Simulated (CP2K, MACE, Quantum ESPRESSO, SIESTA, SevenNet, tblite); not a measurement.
# Counterpoise by hand: WSe2 on W(110) (68 atoms), CP2K double zeta, PBE+D3(BJ)

The cell holds 68 atoms (52 W and 16 Se). Recipe: 1 layer(s) of WSe2 at its own lattice constant on a slab of W(110) strained in the plane by up to 4.7 % to a common cell of 76 Å^2; gaps of 2.35 Å as starting values, 15 Å of vacuum, lowest layers held; not relaxed, displaced by a Gaussian of 0.01 Å. Lattice constants are starting values near those of PBE.

Calculated with CP2K 2026.2: PBE+D3(BJ); DZVP-UZH, GTH-PBE potentials, 600 Ry; k-points Γ. All runs use one cell and frozen positions; the face is 76.37 Å².

| run | free energy (eV) |
| --- | --- |
| whole cell | -100548.395 |
| lower part alone | -81581.462 |
| upper part alone | -18958.997 |
| lower part, with the upper part's basis functions | -81581.569 |
| upper part, with the lower part's basis functions | -18959.143 |

Task: Find the interaction energy per area with and without counterpoise, and the basis set superposition error of each part.

**Working.**

Uncorrected: -100548.395 − (-81581.462) − (-18958.997) = -7.936 eV, or -103.9 meV/Å².

The added functions change the lower part by -81581.569 − (-81581.462) = -0.107 eV and the upper part by -18959.143 − (-18958.997) = -0.146 eV, both downwards, as a larger basis should.

Counterpoise: -100548.395 − (-81581.569) − (-18959.143) = -7.683 eV, or -100.6 meV/Å².

A plane-wave run of the same three cells (Quantum ESPRESSO, PBE+D3(BJ); plane waves, SSSP efficiency, 45/360 Ry; k-points Γ), whose basis doesn't follow the atoms, gives -8.048 eV, or -105.4 meV/Å². The uncorrected value lies 1.5 meV/Å² from it and the corrected one 4.8, on the same side. The dispersion terms, which don't depend on the basis, add -80.1 meV/Å² here and -80.6 in the plane-wave runs, so the programs' settings for them differ; with each taken off, the corrected value is -20.5 against -24.7 meV/Å².

Limits: the two programs also differ in potentials, and the geometry isn't a DFT minimum.

Measured cost of this study's runs, whether or not they are used above (PBE+D3(BJ), k-mesh 1×1×1), on shared hosts:

| program | run | formula | atoms | basis | hardware | runs | wall time |
| --- | --- | --- | --- | --- | --- | --- | --- |
| Quantum ESPRESSO's pw.x | SCF | W13Se4 | 68 | – | 4 MPI ranks of Arm Neoverse V1 | 1 | 18 min |
| Quantum ESPRESSO's pw.x | SCF | W | 44 | – | 4 MPI ranks of Arm Neoverse V1 | 1 | 9.3 min |
| Quantum ESPRESSO's pw.x | SCF | WSe2 | 24 | – | 4 MPI ranks of Arm Neoverse V1 | 1 | 5.1 min |

[Hosts, paths, dates, database ids (printed as entryN), source tags and the programs' standing remarks are cut or masked in the printed files.]

[This study's Quantum ESPRESSO runs used version 7.5.]
